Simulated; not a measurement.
# Work function of Sc(0001): what the settings cost and change

How far do cutoff, k-mesh and smearing move the work function of Sc(0001)?

Main program and level: unnamed code; plane-wave DFT, PBE, built-in PAW.

Report form: the programs' logs are mostly left out.

**1. The structure**

The cell holds 7 atoms: 7 Sc. Cell: a = 3.310 Å, b = 3.310 Å, c = 33.828 Å, α = 90.0°, β = 90.0°, γ = 60.0°. Vacuum lies along c.

**2. Run, setting cutoff 200 eV**

A work function rests on the faint tail of the density, so the SCF threshold is tight. The cutoff is raised first; then mesh and smearing are varied at the default cutoff.

input.yaml reads:

```yaml
crystal:
  lattice:
    - [3.31, 0.0, 0.0]
    - [1.655, 2.8665440865, 0.0]
    - [0.0, 0.0, 33.82842]
  atoms:
    - { symbol: Sc, position: [0.0, 0.0, 0.2660484882] }
    - { symbol: Sc, position: [0.6666666667, 0.6666666667, 0.3440323255] }
    - { symbol: Sc, position: [0.0, 0.0, 0.4220161627] }
    - { symbol: Sc, position: [0.6666666667, 0.6666666667, 0.5] }
    - { symbol: Sc, position: [0.0, 0.0, 0.5779838373] }
    - { symbol: Sc, position: [0.6666666667, 0.6666666667, 0.6559676745] }
    - { symbol: Sc, position: [0.0, 0.0, 0.7339515118] }
kpoints:
  mp_grid: { grid: [14, 14, 1] }
hamiltonian:
  xc: pbe
scf:
  occupations: { method: fermi_dirac, width: 0.1 }
  convergence: { dr2_threshold: 1.0e-09 }
efield:
  axis: 3
  dipole_correction: true
  ramp_position: 0.97
  ramp_width: 0.06
basis:
  ecutwfc: "200 eV"
output:
  write_potential: true
  write_density: true
  volumetric_format: npy
  elf: true
```

Started as:

```bash
$ dft run input.yaml --threads 2 --pin off --max-ram 3072MiB --backend cpu --events-out ev --progress --plain --runs-dir out
```

It took 14 s on 2 threads of Arm Neoverse V2, shared host; peak memory 0.43 GiB; 27 s of CPU time.

Numbers from this step:

```
energy at zero smearing   : -14932.5315 eV
work function, upper face : 3.713 eV
```

Running mean over 2.638 Å of the planar mean; the ramp of the sawtooth is left out. Table of electron's electrostatic potential energy less the Fermi level by z:

z (Å), electron's electrostatic potential energy less the Fermi level (eV) and a bar from the least value:
```
        4       3.69 ##############################
        5       3.65 ##############################
        6       3.40 #############################
        7       1.89 ########################
        8      -3.51 #######
        9      -5.60 
       10      -5.32 #
       11      -5.21 #
       12      -5.25 #
       13      -5.29 #
       14      -5.30 #
       15      -5.30 #
       16      -5.29 #
       17      -5.29 #
       18      -5.29 #
       19      -5.30 #
       20      -5.30 #
       21      -5.29 #
       22      -5.25 #
       23      -5.21 #
       24      -5.36 #
       25      -5.56 
       26      -2.54 ##########
       27       2.37 ##########################
       28       3.48 #############################
       29       3.66 ##############################
       30       3.69 ##############################
```

Valence density in the ca plane at fractional y = 0.000, with atoms of Sc within 0.2 Å of it. It is the smooth field of the valence electrons, not physical close to the nuclei.

Ten steps, logarithmic in the rise over the least value, from '0' (0.0 e/Å³) to '9' (7.1 e/Å³), each cell a mean:
```
89973222222224799852222222225899721000000000
67752222222222577632222222223677410000000000
34322222222222234322222222222343210000000000
22222222332222222222223332222222110000000000
22222222332222222222223332222222110000000000
22222222332222222222222322222222110000000000
56532222222222456422222222223565310000000000
79863222222223689742222222225898620000000000
99974222222224899952222222236999731000000000
```
Columns run along c (16.0 Å, from fractional 0.41 to 0.88 of the cell), rows up along a (3.3 Å). Atoms in or near the plane, at fractional coordinates: Sc at (0.42, 0.00), Sc at (0.58, 0.00), Sc at (0.73, 0.00).

ELF in the ca plane at fractional y = 0.000, with atoms of Sc within 0.2 Å of it. It is the smooth field of the valence electrons, not physical close to the nuclei.

Ten even steps from '0' (0.00) to '9' (0.73), each cell a mean:
```
96792367777632976952577887526958910000000000
79841355445431489722454455422798401110000000
12213431111343122124421113442222122310000000
32245421111345422344411211455322345420000000
43345521221255433455411211455433456420000000
11124431111344211134411112443211223310000000
46622343223432266413442234431465211110000000
98971356666532798932566777524989710010000000
82592369999633942862589998527826920000000000
```
Columns run along c (16.0 Å, from fractional 0.41 to 0.88 of the cell), rows up along a (3.3 Å). Atoms in or near the plane, at fractional coordinates: Sc at (0.42, 0.00), Sc at (0.58, 0.00), Sc at (0.73, 0.00).

Electrostatic potential energy in the ca plane at fractional y = 0.000, with atoms of Sc within 0.2 Å of it. With pseudopotentials it is smooth inside the atoms' cores, unlike the true potential.

Ten even steps from '0' (-58 eV) to '9' (7 eV), each cell a mean:
```
20048999999997400268999999986201589999999999
64578999999998744689999999997545789999999999
87889999889999887899998889999878899999999999
99999998778999999999988789999999999999999999
99999998778999999999987788999999999999999999
88899998888999988899998889999888999999999999
76679999999999766789999999998766789999999999
31258999999998521479999999987312689999999999
10047999999997300168999999985100479999999999
```
Columns run along c (16.0 Å, from fractional 0.41 to 0.88 of the cell; values clipped at the 3rd and 97th percentile), rows up along a (3.3 Å). Atoms in or near the plane, at fractional coordinates: Sc at (0.42, 0.00), Sc at (0.58, 0.00), Sc at (0.73, 0.00).

The work function is 3.713 eV.

**3. Run**

input.yaml: that of step 2 with these lines changed.

```diff
@@ -26,3 +26,3 @@
 basis:
-  ecutwfc: "200 eV"
+  ecutwfc: "300 eV"
 output:
@@ -31,2 +31 @@
   volumetric_format: npy
-  elf: true
```

Run time: 20 s. Hardware: 2 threads; peak memory 0.56 GiB; 40 s of CPU time.

The work function is 3.647 eV, -0.067 eV from the run “cutoff 200 eV”, at 1.5 times its CPU time.

**4. Run**

input.yaml: that of step 3 with these lines changed.

```diff
@@ -26,3 +26,3 @@
 basis:
-  ecutwfc: "300 eV"
+  ecutwfc: "420 eV"
 output:
```

Run time: 30 s. Hardware: 2 threads; peak memory 0.79 GiB.

The work function is 3.647 eV, -0.067 eV from the run “cutoff 200 eV”, at 2.2 times its CPU time.

**5. Run**

input.yaml: that of step 4 with these lines changed.

```diff
@@ -26,3 +26,3 @@
 basis:
-  ecutwfc: "420 eV"
+  ecutwfc: "600 eV"
 output:
```

Run time: 53 s. Hardware: 2 threads; peak memory 1.2 GiB.

The work function is 3.647 eV, +0.000 eV from the run “cutoff 420 eV”, at 1.8 times its CPU time.

**6. Run**

input.yaml: that of step 5 with these lines changed.

```diff
@@ -14,3 +14,3 @@
 kpoints:
-  mp_grid: { grid: [14, 14, 1] }
+  mp_grid: { grid: [2, 2, 1] }
 hamiltonian:
@@ -25,4 +25,2 @@
   ramp_width: 0.06
-basis:
-  ecutwfc: "600 eV"
 output:
```

Wall time 1.9 s (2 threads); peak memory 0.46 GiB.

The work function is 3.920 eV, +0.273 eV from the run “cutoff 420 eV”, at 0.057 times its CPU time.

**7. Run**

input.yaml: that of step 6 with these lines changed.

```diff
@@ -14,3 +14,3 @@
 kpoints:
-  mp_grid: { grid: [2, 2, 1] }
+  mp_grid: { grid: [5, 5, 1] }
 hamiltonian:
```

Wall time 5.2 s (2 threads); peak memory 0.49 GiB; 10 s of CPU time.

The work function is 3.651 eV, +0.005 eV from the run “cutoff 420 eV”, at 0.17 times its CPU time.

**8. Run**

input.yaml: that of step 7 with these lines changed.

```diff
@@ -14,3 +14,3 @@
 kpoints:
-  mp_grid: { grid: [5, 5, 1] }
+  mp_grid: { grid: [9, 9, 1] }
 hamiltonian:
```

It took 16 s on 2 threads; peak memory 0.63 GiB; 31 s of CPU time.

The work function is 3.645 eV, -0.001 eV from the run “cutoff 420 eV”, at 0.53 times its CPU time.

**9. Run**

input.yaml: that of step 8 with these lines changed.

```diff
@@ -14,3 +14,3 @@
 kpoints:
-  mp_grid: { grid: [9, 9, 1] }
+  mp_grid: { grid: [21, 21, 1] }
 hamiltonian:
```

Wall time 62 s (2 threads); peak memory 1.1 GiB; 2.1 min of CPU time.

The work function is 3.647 eV, -0.000 eV from the run “cutoff 420 eV”, at 2.1 times its CPU time.

**10. Slab**

input.yaml: that of step 9 with these lines changed.

```diff
@@ -14,3 +14,3 @@
 kpoints:
-  mp_grid: { grid: [21, 21, 1] }
+  mp_grid: { grid: [14, 14, 1] }
 hamiltonian:
@@ -18,3 +18,3 @@
 scf:
-  occupations: { method: fermi_dirac, width: 0.1 }
+  occupations: { method: gaussian, width: 0.05 }
   convergence: { dr2_threshold: 1.0e-09 }
```

Wall time 23 s (2 threads); peak memory 0.71 GiB.

The work function is 3.502 eV, -0.144 eV from the run “cutoff 420 eV”, at 0.79 times its CPU time.

**11. Run**

input.yaml: that of step 10 with these lines changed.

```diff
@@ -18,3 +18,3 @@
 scf:
-  occupations: { method: gaussian, width: 0.05 }
+  occupations: { method: methfessel_paxton, width: 0.2 }
   convergence: { dr2_threshold: 1.0e-09 }
```

Elapsed: 24 s, on 2 threads; peak memory 0.71 GiB.

The work function is 3.583 eV, -0.064 eV from the run “cutoff 420 eV”, at 0.80 times its CPU time.

**12. Slab**

input.yaml: that of step 11 with these lines changed.

```diff
@@ -18,3 +18,3 @@
 scf:
-  occupations: { method: methfessel_paxton, width: 0.2 }
+  occupations: { method: fermi_dirac, width: 0.3 }
   convergence: { dr2_threshold: 1.0e-09 }
```

Run time: 40 s. Hardware: 2 threads; peak memory 1 GiB; 79 s of CPU time.

The work function is 3.803 eV, +0.156 eV from the run “cutoff 420 eV”, at 1.3 times its CPU time.

**13. Slab**

input.yaml: that of step 12 with these lines changed.

```diff
@@ -18,3 +18,3 @@
 scf:
-  occupations: { method: fermi_dirac, width: 0.3 }
+  occupations: { method: cold, width: 0.1 }
   convergence: { dr2_threshold: 1.0e-09 }
```

Run time: 24 s. Hardware: 2 threads; peak memory 0.71 GiB.

The work function is 3.515 eV, -0.131 eV from the run “cutoff 420 eV”, at 0.82 times its CPU time.

**14. The series together**

Times are for 2 threads of Arm Neoverse V2, shared host. Results by setting:

```tsv
no.	setting	work function, upper face (eV)	time	memory (GiB)
1	cutoff 200 eV	3.713	14 s	0.43
2	cutoff 300 eV	3.647	20 s	0.56
3	cutoff 420 eV	3.647	30 s	0.79
4	cutoff 600 eV	3.647	53 s	1.2
5	mesh 2x2	3.920	1.9 s	0.46
6	mesh 5x5	3.651	5.2 s	0.49
7	mesh 9x9	3.645	16 s	0.63
8	mesh 21x21	3.647	62 s	1.1
9	Gaussian smearing 0.05 eV	3.502	23 s	0.71
10	methfessel_paxton smearing 0.2 eV	3.583	24 s	0.71
11	fermi_dirac smearing 0.3 eV	3.803	40 s	1.0
12	cold smearing 0.1 eV	3.515	24 s	0.71
```

**15. Varying the input**

An input spoilt on purpose, to show how the run answers: it repeats the earlier run “cutoff 200 eV” with scf.occupations from method: fermi_dirac, width: 0.1 to method: fixed, and scf.max_iter set to 80; its output block differs too.

input.yaml: that of step 13 with these lines changed.

```diff
@@ -18,4 +18,5 @@
 scf:
-  occupations: { method: cold, width: 0.1 }
+  occupations: { method: fixed }
   convergence: { dr2_threshold: 1.0e-09 }
+  max_iter: 80
 efield:
@@ -25,2 +26,4 @@
   ramp_width: 0.06
+basis:
+  ecutwfc: "200 eV"
 output:
```

Wall time 0.04 s (2 threads); peak memory 0.07 GiB.

The program refused the input before any cycle.

The program's message: “Error: inconsistent input (scf.occupations.method, magnetization): a σ = 0 step fill (method: fixed, or a smearing width below the step floor) cannot realise an odd electron count (77) without a locke …”

The fault put into the input: fixed occupations, which need whole filled bands.

**16. Summary of results**

```yaml
work_function_cutoff_420_ev: 3.647 eV
work_function_cutoff_600_ev: 3.647 eV
work_function_mesh_2x2: 3.920 eV
work_function_gaussian_smearing_0p05_ev: 3.502 eV
```

**Reading.** The run at the highest cutoff gives 3.65 eV, and the settings tried spread the value from 3.50 to 3.92 eV. Against 600 eV, a cutoff of 200 eV is off by +0.067 eV. Against 600 eV, a cutoff of 420 eV is off by -0.000 eV. Against the finest mesh, 21 points along a, the coarser ones are off by +0.27 (2), +0.00 (5) and -0.00 (9) eV. The smearing schemes and widths spread it over 0.30 eV. The ladder's slabs use the tabulated experimental lattice constant (two decimals; a low-temperature value for the alkali metals). In 1 run of the series (cutoff 200 eV) the program warns that electrons reach the sawtooth's ramp, which makes dipole and work function less sure.

[Logs are printed without paths, hosts, clocks, repeated set-up lines and the standing remarks that a program may print on its own settings, such as how far it seeks lower states.]

[Hosts, paths, dates, database ids (printed as entryN), source tags and the programs' standing remarks are cut or masked in the printed files.]

[Maps of the electrostatic potential energy from the program leave out the sawtooth potential of an applied field or a dipole correction, so their vacuum need not be flat; planar profiles and work functions include it.]
